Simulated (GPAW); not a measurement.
# Core-hole calculation of the O K edge in K3ClO (Pm)

What does one-electron theory with a core hole give for the O K edge of K3ClO (Pm)?

Main program and level: GPAW 26.7.0; X-ray absorption from dipole matrix elements to empty bands, plane-wave PAW LDA.

## (1) The structure

Symmetry: Pm, No. 6, monoclinic system. The conventional cell has a = 5.144 Å, b = 5.137 Å, c = 5.147 Å, α = 90.00°, β = 90.46°, γ = 90.00°. Nearest to K lie 2 O at 2.57 to 2.59 Å and 7 K at 3.46 to 3.69 Å and 4 Cl at 3.54 to 3.74 Å. Nearest to K lie 2 O at 2.57 Å and 4 Cl at 3.52 to 3.79 Å and 8 K at 3.53 to 3.76 Å. Nearest to K lie 2 O at 2.58 Å and 8 K at 3.46 to 3.85 Å and 4 Cl at 3.48 to 3.79 Å. Cl has 12 K at 3.48 to 3.79 Å nearest. Nearest to O lie 6 K at 2.57 to 2.59 Å. Farther neighbours and most contacts between anions are not listed.

As a file:

```xyz
5
Lattice="5.1439 0.0000 0.0000 0.0000 5.1368 0.0000 -0.0410 0.0000 5.1465" Properties=species:S:1:pos:R:3 pbc="T T T"
K     2.6531    0.0000    0.1495
K    -0.0244    2.5684    4.9870
K     0.1899    0.0000    2.5744
Cl    2.5431    2.5684    2.5815
O     0.0722    0.0000    0.0006
```

## (2) The field without a hole

The ground state comes first: it tells whether the system has a gap, which decides how the excited electron is treated.

Input file scf.py:

```python
import numpy as np
from ase import Atoms
from ase.parallel import parprint, paropen
from gpaw import GPAW, PW, FermiDirac, Mixer, MixerDif, setup_paths
from gpaw.test import gen
setup_paths.insert(0, '.')
gen('O', name='nch1s', xcname='LDA', corehole=(1, 0, 0), write_xml=True)
from gpaw.mpi import world
world.barrier()

atoms = Atoms('K3ClO',
    cell=[[5.14394718, 0, 0],
     [0, 5.13676547, 0],
     [-0.0409568, 0, 5.14652504]],
    scaled_positions=[[0.51601, 0, 0.02905632],
     [0.00297589, 0.5, 0.96900341],
     [0.04090824, 0, 0.50022143],
     [0.49837712, 0.5, 0.5016102],
     [0.01403075, 0, 0.00010864]],
    pbc=True)
atoms.calc = calc = GPAW(legacy_gpaw=True, mode=PW(500), xc='LDA', setups={4: 'nch1s'},
    kpts={'size': (5, 5, 5), 'gamma': True}, occupations=FermiDirac(0.05),
    charge=0, mixer=Mixer(0.1, 5, 50), maxiter=150,
    convergence={'density': 0.0001}, txt='scf.txt')
energy = atoms.get_potential_energy() + calc.get_reference_energy()
ef = calc.get_fermi_level()
out = dict(energy=energy, fermi=ef, forces=atoms.get_forces().tolist())
parprint(f'all-electron energy {energy:.4f} eV, Fermi level {ef:.4f} eV')
ev = np.array([[calc.get_eigenvalues(k, s) for k in range(len(calc.get_ibz_k_points()))] for s in range(calc.get_number_of_spins())])
out['homo'], out['lumo'], out['counts'] = ev[ev < ef].max(), ev[ev > ef].min(), sorted(set((ev < ef).sum((0, 2)).tolist()))
out['filled'] = (ev[:, 0] < ef).sum(1).tolist()
import json
with paropen('out.json', 'w') as f:
    json.dump(out, f)
```

On the command line:

```bash
$ OMP_NUM_THREADS=1 mpirun -n 4 gpaw python scf.py
```

Numbers of over 12 decimals in the logs are rounded to 6 here.

Output:

```text
Input parameters:
  convergence: {density: 0.0001}
  kpts: {gamma: True,
         size: (5, 5, 5)}
  maxiter: 150
  mixer: {backend: pulay,
          beta: 0.1,
          method: separate,
          nmaxold: 5,
          weight: 50}
  mode: {ecut: 500.0,
         name: pw}
  occupations: {fixmagmom: False,
                name: fermi-dirac,
                width: 0.05}
  setups: {4: nch1s}

Initialize ...

[... PAW data sets ...]

Reference energy: -63569.047658  # eV

Spin-paired calculation

[... convergence settings ...]
Symmetries present (total): 2
  [... symmetry matrices ...]

125 k-points: 5 x 5 x 5 Monkhorst-Pack grid
39 k-points in the irreducible part of the Brillouin zone
       k-points in crystal coordinates                weights
   0:     0.00000000    0.00000000    0.00000000          1/125
   1:     0.00000000    0.00000000    0.20000000          2/125
   2:     0.00000000    0.00000000    0.40000000          2/125
   3:     0.00000000    0.20000000    0.00000000          2/125
   4:     0.00000000    0.20000000    0.20000000          4/125
   5:     0.00000000    0.20000000    0.40000000          4/125
   6:     0.00000000    0.40000000    0.00000000          2/125
   7:     0.00000000    0.40000000    0.20000000          4/125
   8:     0.00000000    0.40000000    0.40000000          4/125
   9:     0.20000000    0.00000000   -0.40000000          2/125
          ...
  38:     0.40000000    0.40000000    0.40000000          4/125

Wave functions: Plane wave expansion
  Cutoff energy: 500.000 eV
  Number of coefficients (min, max): 3419, 3478
  Pulay-stress correction: 0.000000 eV/Ang^3 (de/decut=0.000000)
  Using FFTW library
  Wavefunction extrapolation:
    Improved wavefunction reuse through dual PAW basis

Occupation numbers: Fermi-Dirac:
  width: 0.0500  # eV

Eigensolver
   Davidson(niter=2)

Densities:
  Coarse grid: 27*27*27 grid
  Fine grid: 54*54*54 grid
  Total Charge: 0.000000

Density mixing:
  Method: separate
  Backend: pulay
  Linear mixing parameter: 0.1
  old densities: 5
  Width of damping distribution: 1.1
  Damping of long wavelength oscillations: 50

[... Hamiltonian set-up ...]
Number of atoms: 5
Number of atomic orbitals: 23
Number of bands in calculation: 23
Number of valence electrons: 40
Bands to converge: occupied

... initialized

Initializing position-dependent things.

Density initialized from atomic densities
Creating initial wave functions:
  23 bands from LCAO basis set

         K

               Cl
        K

       O     K

Atomic positions and initial magnetic moments

Positions:
   0 K      2.653138    0.000000    0.149539    ( 0.0000,  0.0000,  0.0000)
   1 K     -0.024379    2.568383    4.987000    ( 0.0000,  0.0000,  0.0000)
   2 K      0.189942    0.000000    2.574402    ( 0.0000,  0.0000,  0.0000)
   3 Cl     2.543081    2.568383    2.581549    ( 0.0000,  0.0000,  0.0000)
   4 O      0.072169    0.000000    0.000559    ( 0.0000,  0.0000,  0.0000)

Unit cell:
           periodic     x           y           z      points  spacing
  1. axis:    yes    5.143947    0.000000    0.000000    27     0.1905
  2. axis:    yes    0.000000    5.136765    0.000000    27     0.1903
  3. axis:    yes   -0.040957    0.000000    5.146525    27     0.1906

  Lengths:   5.143947   5.136765   5.146688
  Angles:   90.000000  90.455959  90.000000

Effective grid spacing dv^(1/3) = 0.1905

iter:   1   -23.232802
iter:   2   -21.127308   -0.94  -1.13
iter:   3   -19.305962   -0.62  -1.21
iter:   4   -19.382927   -1.72  -1.38
iter:   5   -19.009086   -1.30  -1.49
iter:   6   -19.195483   -1.16  -2.03
iter:   7   -19.041613   -1.47  -1.83
iter:   8   -19.015763   -2.59  -2.08
iter:   9   -19.023300   -2.65  -2.85
iter:  10   -19.018233c  -3.58  -2.52
iter:  11   -19.016117c  -3.27  -2.71
iter:  12   -19.015987c  -4.63  -3.34
iter:  13   -19.015989c  -5.64  -3.66
iter:  14   -19.015986c  -5.90  -3.72
iter:  15   -19.015994c  -5.67  -3.94
iter:  16   -19.015983c  -5.98  -3.84
iter:  17   -19.015989c  -5.85  -4.19c
iter:  18   -19.015983c  -6.25  -4.07c
iter:  19   -19.015984c  -6.97  -4.45c
iter:  20   -19.015984c  -7.75c -4.47c

Converged after 20 iterations.

Dipole moment: (-9.604709, 0.000000, 0.210982) |e|*Ang

Energy contributions relative to reference atoms: (reference = -63569.047658)

Kinetic:         -1.498773
Potential:       +5.904722
External:        +0.000000
XC:             -21.456342
Entropy (-ST):   -0.000011
Local:           -1.965584
SIC:             +0.000000
--------------------------
Free energy:    -19.015989
Extrapolated:   -19.015984

Showing only first 2 kpts
 Kpt  Band  Eigenvalues  Occupancy
  0    18      2.63784    1.99990
  0    19      2.63937    1.99989
  0    20      3.49443    0.00138
  0    21      5.54285    0.00000

  1    18      2.59456    1.99996
  1    19      2.59463    1.99996
  1    20      3.97410    0.00000
  1    21      5.78186    0.00000

Fermi level: 3.13057

Gap: 0.855 eV
Transition (v -> c):
  (s=0, k=0, n=19, [0.00, 0.00, 0.00]) -> (s=0, k=0, n=20, [0.00, 0.00, 0.00])
No difference between direct/indirect transitions

Forces in eV/Ang:
  0 K    -0.00009    0.00000   -0.01686
  1 K     0.01927    0.00000    0.01712
  2 K    -0.00046    0.00000   -0.00544
  3 Cl   -0.01748    0.00000    0.00467
  4 O    -0.00728    0.00000    0.00034
Scalar-relativistic atomic LDA calculation for O (Oxygen, Z=8)
Core hole in 1s state (1s occupation: 2.0)
300 radial gridpoints.
|------------------------------------------------|
|------------------------------------------------|
[... the atom generator's iteration count ...]

Energy contributions:
-------------------------
Kinetic:      +74.266897
XC:            -7.772280
Potential:   -141.018865
-------------------------
Total:        -74.524248

state      eigenvalue         ekin         rmax
-----------------------------------------------
1s^2.0 :   -18.772897    28.821965        0.130
2s^2.0 :    -0.872866     3.204810        0.874
2p^4.0 :    -0.337925     2.553337        0.813
-----------------------------------------------
(units: Bohr and Hartree)

Generating PAW setup
Kinetic energy of the core from tauc = 57.689706
Cutoffs:
rc(s)=1.300
rc(p)=1.130
rc(d)=1.170
rc(vbar)=1.300
rc(comp)=1.260
rc(nct)=1.300

Kinetic energy of the core states: 57.643930
Charge: 0.0
Core electrons: 2.0
Valence electrons: 6.0
Pseudo-core charge: 0.000776
Shape function alpha=6.299
Pseudo-electron charge 5.666261
state    eigenvalue         norm
--------------------------------
2s(2) :    -0.872866     1.079797
*s    :     0.127134
2p(4) :    -0.337925     0.876472
*p    :     0.662075
*d    :     0.000000
--------------------------------

Diagonalizing with gridspacing h=0.050

state   all-electron     PAW
-------------------------------
2s:      -0.872866    -0.873954
2p:      -0.337925    -0.341740
*d:                    0.050276
*f:                    0.077289
-------------------------------
all-electron energy -63588.0636 eV, Fermi level 3.1306 eV
```

Elapsed: 18 s, on 4 MPI ranks of Arm Neoverse V2, shared host; peak memory 0.21 GiB; 73 s of CPU time.

The mesh shows a gap of 0.86 eV, so the hole is first treated in a charged cell, without the excited electron.

## (3) Spectrum without a core hole, O atom 5

Without a hole the spectrum is the empty density of states of the right symmetry on the absorber, weighted by matrix elements. It needs only the small cell and serves as the baseline. The data set with a hole of occupation 0 only carries the core orbital.

The absorber has 3 K at 2.57 Å, 2 K at 2.58 Å and 1 K at 2.59 Å (octahedral, site symmetry m).

Input file xas.py:

```python
import numpy as np
from ase import Atoms
from ase.parallel import parprint, paropen
from gpaw import GPAW, PW, FermiDirac, Mixer, MixerDif, setup_paths
from gpaw.test import gen
setup_paths.insert(0, '.')
gen('O', name='nch1s', xcname='LDA', corehole=(1, 0, 0), write_xml=True)
from gpaw.mpi import world
world.barrier()

atoms = Atoms('K3ClO',
    cell=[[5.14394718, 0, 0],
     [0, 5.13676547, 0],
     [-0.0409568, 0, 5.14652504]],
    scaled_positions=[[0.51601, 0, 0.02905632],
     [0.00297589, 0.5, 0.96900341],
     [0.04090824, 0, 0.50022143],
     [0.49837712, 0.5, 0.5016102],
     [0.01403075, 0, 0.00010864]],
    pbc=True)
atoms.calc = calc = GPAW(legacy_gpaw=True, mode=PW(500), xc='LDA', setups={4: 'nch1s'},
    kpts={'size': (5, 5, 5), 'gamma': True}, occupations=FermiDirac(0.02),
    charge=0, mixer=Mixer(0.1, 5, 50), maxiter=150,
    convergence={'density': 0.0001}, txt='scf.txt')
energy = atoms.get_potential_energy() + calc.get_reference_energy()
ef = calc.get_fermi_level()
out = dict(energy=energy, fermi=ef, forces=atoms.get_forces().tolist())
parprint(f'all-electron energy {energy:.4f} eV, Fermi level {ef:.4f} eV')
ev = np.array([[calc.get_eigenvalues(k, s) for k in range(len(calc.get_ibz_k_points()))] for s in range(calc.get_number_of_spins())])
out['homo'], out['lumo'], out['counts'] = ev[ev < ef].max(), ev[ev > ef].min(), sorted(set((ev < ef).sum((0, 2)).tolist()))
out['filled'] = (ev[:, 0] < ef).sum(1).tolist()

from ase.units import Ha
from gpaw.xas import dipole_matrix_elements
nb = int(calc.get_number_of_electrons() / 2) + 84
top, nb = nb, nb + 8 + nb // 12
nscf = calc.fixed_density(kpts={'size': (5, 5, 5), 'gamma': True}, nbands=nb,
    convergence={'bands': top, 'eigenstates': 1e-5}, maxiter=60, txt='nscf.txt')
cell = atoms.cell.array
ops = [cell.T @ U.T @ np.linalg.inv(cell.T) for U in nscf.wfs.kd.symmetry.op_scc]
filled = [20]  # bands filled in the ground state, by spin
E = np.arange(-25, 34, 0.1)
fwhm = np.interp(E, [4, 25], [0.9, 3.5])
Y, X, zero, highest = 0, 0, 1e9, 1e9
for spin in range(nscf.get_number_of_spins()):
    wfs = nscf.wfs
    A = dipole_matrix_elements(wfs.setups[4])
    eps = np.zeros((wfs.kd.nibzkpts, nb))
    d = np.zeros((3, A.shape[1], wfs.kd.nibzkpts, nb), complex)
    for kpt in wfs.kpt_u:
        if kpt.s == spin and 4 in kpt.P_ani:
            eps[kpt.k] = kpt.eps_n * Ha
            d[:, :, kpt.k] = (kpt.weight * wfs.nspins / 2) ** 0.5 * np.inner(A, kpt.P_ani[4])
    world.sum(eps)
    world.sum(d)
    T = np.einsum('amkn,bmkn->abkn', d, d.conj()).real
    T = sum(np.einsum('ai,ijkn,bj->abkn', R, T, R) for R in ops) / len(ops)
    empty = np.ones_like(eps, bool) & (np.arange(nb) >= filled[spin])
    zero, highest = min(zero, eps[empty].min()), min(highest, eps[:, top - 1].min())
    lines = [(eps, T, empty)] if spin == 0 else lines + [(eps, T, empty)]
for eps, T, empty in lines:
    f = np.einsum('aakn->akn', T).reshape(3, -1)
    x = eps.ravel() - zero
    w = np.interp(x, E, fwhm) / 2.35482
    g = np.exp(-0.5 * ((E[:, None] - x) / w) ** 2) / (w * (2 * np.pi) ** 0.5)
    Y = Y + (f * empty.ravel()) @ g.T
    X = X + (f * ~empty.ravel()) @ g.T
out.update(E=E.round(2).tolist(), xas=Y.tolist(), xes=X.tolist(), zero=zero, valid=highest - zero, nk=len(eps), nb=nb)
for i in range(0, len(E), 10):
    parprint(f'{E[i]:7.2f}', *(f'{v:10.3e}' for v in Y[:, i]))
import json
with paropen('out.json', 'w') as f:
    json.dump(out, f)
```

On the command line:

```bash
$ OMP_NUM_THREADS=1 mpirun -n 4 gpaw python xas.py
```

Output:

```text
Input parameters:
  convergence: {density: 0.0001}
  kpts: {gamma: True,
         size: (5, 5, 5)}
  maxiter: 150
  mixer: {backend: pulay,
          beta: 0.1,
          method: separate,
          nmaxold: 5,
          weight: 50}
  mode: {ecut: 500.0,
         name: pw}
  occupations: {fixmagmom: False,
                name: fermi-dirac,
                width: 0.02}
  setups: {4: nch1s}

Initialize ...

[...]
*p    :     0.662075
*d    :     0.000000
--------------------------------

Diagonalizing with gridspacing h=0.050

state   all-electron     PAW
-------------------------------
2s:      -0.872866    -0.873954
2p:      -0.337925    -0.341740
*d:                    0.050276
*f:                    0.077289
-------------------------------
all-electron energy -63588.0636 eV, Fermi level 3.1124 eV
[...]
32.00  6.981e-05  6.997e-05  6.949e-05
  33.00  7.027e-05  7.004e-05  6.974e-05
[key lines of the parts left out:]
Converged after 21 iterations.
Dipole moment: (-9.604727, 0.000000, 0.210982) |e|*Ang
Free energy:    -19.015988
Fermi level: 3.11236
```

Wall time 76 s (4 MPI ranks); peak memory 0.35 GiB.

The O K spectrum, O atom 5, no core hole (energy from the lowest empty level; intensity scaled to a mean of 1 over the first 20 eV; polarised curves are means over the symmetry-equivalent atoms):

| E (eV) | isotropic | ε ∥ x | ε ∥ y | ε ∥ z |
| --- | --- | --- | --- | --- |
| -2.0 | 0.00 | 0.00 | 0.00 | 0.00 |
| -1.5 | 0.00 | 0.00 | 0.00 | 0.00 |
| -1.0 | 0.00 | 0.00 | 0.00 | 0.00 |
| -0.5 | 0.00 | 0.00 | 0.00 | 0.00 |
| 0.0 | 0.03 | 0.03 | 0.03 | 0.03 |
| 0.5 | 0.12 | 0.12 | 0.12 | 0.12 |
| 1.0 | 0.23 | 0.24 | 0.23 | 0.23 |
| 1.5 | 0.37 | 0.37 | 0.37 | 0.37 |
| 2.0 | 0.44 | 0.45 | 0.44 | 0.45 |
| 2.5 | 0.56 | 0.56 | 0.55 | 0.58 |
| 3.0 | 0.95 | 0.96 | 0.96 | 0.95 |
| 3.5 | 1.21 | 1.21 | 1.24 | 1.17 |
| 4.0 | 1.17 | 1.17 | 1.20 | 1.14 |
| 4.5 | 1.06 | 1.05 | 1.07 | 1.05 |
| 5.0 | 1.07 | 1.07 | 1.08 | 1.05 |
| 5.5 | 1.56 | 1.57 | 1.56 | 1.57 |
| 6.0 | 1.61 | 1.61 | 1.60 | 1.62 |
| 6.5 | 1.06 | 1.06 | 1.06 | 1.08 |
| 7.0 | 0.84 | 0.85 | 0.83 | 0.85 |
| 7.5 | 1.33 | 1.33 | 1.32 | 1.32 |
| 8.0 | 2.18 | 2.19 | 2.17 | 2.17 |
| 8.5 | 2.47 | 2.48 | 2.43 | 2.51 |
| 9.0 | 1.97 | 1.97 | 1.90 | 2.04 |
| 9.5 | 1.45 | 1.45 | 1.42 | 1.49 |
| 10.0 | 1.33 | 1.32 | 1.34 | 1.31 |
| 10.5 | 1.28 | 1.28 | 1.31 | 1.26 |
| 11.0 | 1.14 | 1.13 | 1.16 | 1.12 |
| 11.5 | 1.01 | 1.01 | 1.03 | 1.00 |
| 12.0 | 1.01 | 1.01 | 1.03 | 1.00 |
| 12.5 | 1.07 | 1.07 | 1.08 | 1.07 |
| 13.0 | 1.11 | 1.11 | 1.10 | 1.11 |
| 13.5 | 1.09 | 1.09 | 1.08 | 1.10 |
| 14.0 | 1.01 | 1.01 | 1.01 | 1.01 |
| 14.5 | 0.89 | 0.89 | 0.91 | 0.88 |
| 15.0 | 0.76 | 0.76 | 0.78 | 0.74 |
| 15.5 | 0.67 | 0.67 | 0.68 | 0.65 |
| 16.0 | 0.64 | 0.63 | 0.64 | 0.63 |
| 16.5 | 0.65 | 0.65 | 0.65 | 0.65 |
| 17.0 | 0.68 | 0.68 | 0.68 | 0.68 |
| 17.5 | 0.70 | 0.70 | 0.70 | 0.70 |
| 18.0 | 0.70 | 0.71 | 0.70 | 0.71 |
| 18.5 | 0.70 | 0.70 | 0.69 | 0.70 |
| 19.0 | 0.69 | 0.69 | 0.68 | 0.69 |
| 19.5 | 0.70 | 0.70 | 0.69 | 0.70 |
| 20.0 | 0.73 | 0.74 | 0.73 | 0.73 |
| 20.5 | 0.80 | 0.81 | 0.80 | 0.80 |
| 21.0 | 0.90 | 0.90 | 0.90 | 0.90 |
| 21.5 | 1.00 | 1.01 | 1.00 | 1.01 |
| 22.0 | 1.09 | 1.09 | 1.08 | 1.10 |
| 22.5 | 1.13 | 1.13 | 1.13 | 1.14 |
| 23.0 | 1.12 | 1.12 | 1.12 | 1.13 |
| 23.5 | 1.07 | 1.06 | 1.06 | 1.07 |
| 24.0 | 0.98 | 0.98 | 0.98 | 0.99 |
| 24.5 | 0.89 | 0.89 | 0.89 | 0.89 |
| 25.0 | 0.82 | 0.82 | 0.82 | 0.82 |
| 25.5 | 0.78 | 0.78 | 0.78 | 0.78 |
| 26.0 | 0.77 | 0.77 | 0.77 | 0.77 |
| 26.5 | 0.78 | 0.78 | 0.78 | 0.78 |
| 27.0 | 0.81 | 0.80 | 0.81 | 0.81 |
| 27.5 | 0.84 | 0.83 | 0.84 | 0.84 |
| 28.0 | 0.86 | 0.86 | 0.86 | 0.86 |
| 28.5 | 0.87 | 0.87 | 0.88 | 0.87 |
| 29.0 | 0.88 | 0.87 | 0.88 | 0.87 |
| 29.5 | 0.87 | 0.87 | 0.88 | 0.87 |
| 30.0 | 0.87 | 0.87 | 0.87 | 0.86 |
| 30.5 | 0.86 | 0.86 | 0.87 | 0.86 |
| 31.0 | 0.86 | 0.86 | 0.86 | 0.86 |

Main maxima below 24 eV (height): 3.5 eV (1.21), 5.8 eV (1.70), 8.4 eV (2.49), 13.1 eV (1.11) and 22.7 eV (1.13). A K edge sees empty p states on the absorber.

The same matrix elements for filled bands give the O K emission of O atom 5 (ground-state approximation; energy from the lowest empty level, largest value 1):

| E (eV) | emission |
| --- | --- |
| -24.00 | 0.00 |
| -23.25 | 0.00 |
| -22.50 | 0.00 |
| -21.75 | 0.00 |
| -21.00 | 0.00 |
| -20.25 | 0.00 |
| -19.50 | 0.00 |
| -18.75 | 0.00 |
| -18.00 | 0.00 |
| -17.25 | 0.00 |
| -16.50 | 0.00 |
| -15.75 | 0.00 |
| -15.00 | 0.00 |
| -14.25 | 0.00 |
| -13.50 | 0.00 |
| -12.75 | 0.00 |
| -12.00 | 0.00 |
| -11.25 | 0.00 |
| -10.50 | 0.00 |
| -9.75 | 0.00 |
| -9.00 | 0.00 |
| -8.25 | 0.00 |
| -7.50 | 0.00 |
| -6.75 | 0.00 |
| -6.00 | 0.00 |
| -5.25 | 0.00 |
| -4.50 | 0.00 |
| -3.75 | 0.00 |
| -3.00 | 0.00 |
| -2.25 | 0.22 |
| -1.50 | 0.95 |
| -0.75 | 0.48 |
| 0.00 | 0.01 |
| 0.75 | 0.00 |
| 1.50 | 0.00 |
| 2.25 | 0.00 |
| 3.00 | 0.00 |

Emission maxima: -1.4 eV (1.00).

## (4) Reference energy of the supercell

The photon energy needs a difference of total energies, so the cell and mesh of the coming hole run are first run without a hole.

scf.py, as its differences from that of step 2:

```diff
@@ -10,14 +10,19 @@
 
-atoms = Atoms('K3ClO',
-    cell=[[5.14394718, 0, 0],
-     [0, 5.13676547, 0],
-     [-0.0409568, 0, 5.14652504]],
-    scaled_positions=[[0.51601, 0, 0.02905632],
-     [0.00297589, 0.5, 0.96900341],
-     [0.04090824, 0, 0.50022143],
-     [0.49837712, 0.5, 0.5016102],
-     [0.01403075, 0, 0.00010864]],
+atoms = Atoms('K6Cl2O2',
+    cell=[[5.10299038, 0, 5.14652504],
+     [-5.14394718, 5.13676547, 0],
+     [-5.14394718, -5.13676547, 0]],
+    scaled_positions=[[0.02905632, 0.75652316, 0.75652316],
+     [0.02905632, 0.25652316, 0.25652316],
+     [0.96900341, 0.73301376, 0.23301376],
+     [0.96900341, 0.23301376, 0.73301376],
+     [0.50022143, 0.22965659, 0.22965659],
+     [0.50022143, 0.7296566, 0.7296566],
+     [0.5016102, 0.25161654, 0.75161654],
+     [0.5016102, 0.75161654, 0.25161654],
+     [0.00010864, 0.99303895, 0.99303895],
+     [0.00010864, 0.49303895, 0.49303895]],
     pbc=True)
-atoms.calc = calc = GPAW(legacy_gpaw=True, mode=PW(500), xc='LDA', setups={4: 'nch1s'},
-    kpts={'size': (5, 5, 5), 'gamma': True}, occupations=FermiDirac(0.05),
+atoms.calc = calc = GPAW(legacy_gpaw=True, mode=PW(500), xc='LDA', setups={8: 'nch1s'},
+    kpts={'size': (4, 3, 3), 'gamma': True}, occupations=FermiDirac(0.02),
     charge=0, mixer=Mixer(0.1, 5, 50), maxiter=150,
```

On the command line:

```bash
$ OMP_NUM_THREADS=1 mpirun -n 4 gpaw python scf.py
```

Output:

```text
Input parameters:
  convergence: {density: 0.0001}
  kpts: {gamma: True,
         size: (4, 3, 3)}
  maxiter: 150
  mixer: {backend: pulay,
          beta: 0.1,
          method: separate,
          nmaxold: 5,
          weight: 50}
  mode: {ecut: 500.0,
         name: pw}
  occupations: {fixmagmom: False,
                name: fermi-dirac,
                width: 0.02}
  setups: {8: nch1s}

Initialize ...

[...]
2s(2) :    -0.872866     1.079797
*s    :     0.127134
2p(4) :    -0.337925     0.876472
*p    :     0.662075
*d    :     0.000000
--------------------------------

Diagonalizing with gridspacing h=0.050

state   all-electron     PAW
-------------------------------
2s:      -0.872866    -0.873954
2p:      -0.337925    -0.341740
*d:                    0.050276
*f:                    0.077289
-------------------------------
all-electron energy -127176.1272 eV, Fermi level 3.0879 eV
[key lines of the parts left out:]
Converged after 20 iterations.
Dipole moment: (-2.597486, -0.000000, 0.421953) |e|*Ang
Free energy:    -38.031914
Fermi level: 3.08790
```

The job ended after 38 s (4 MPI ranks; peak memory 0.3 GiB).

Reference energy: -127176.127 eV with the cores included.

(Continued in part 2 of 3.)

[Banner, clock and machine lines of the logs are left out without a mark of their own.]

[Logs are printed without paths, hosts, clocks, repeated set-up lines and the standing remarks that a program may print on its own settings, such as how far it seeks lower states.]

[Hosts, paths, dates, database ids (printed as entryN), source tags and the programs' standing remarks are cut or masked in the printed files.]

[Lists of maxima count a maximum above −3 eV only where it reaches 4 % of the highest in the window and stands out from its surroundings by 2 % of it (1.5 % where it reaches 55 %); shoulders and weaker maxima are passed over, and of the rest the first, up to two pre-edge ones and the few strongest are named.]
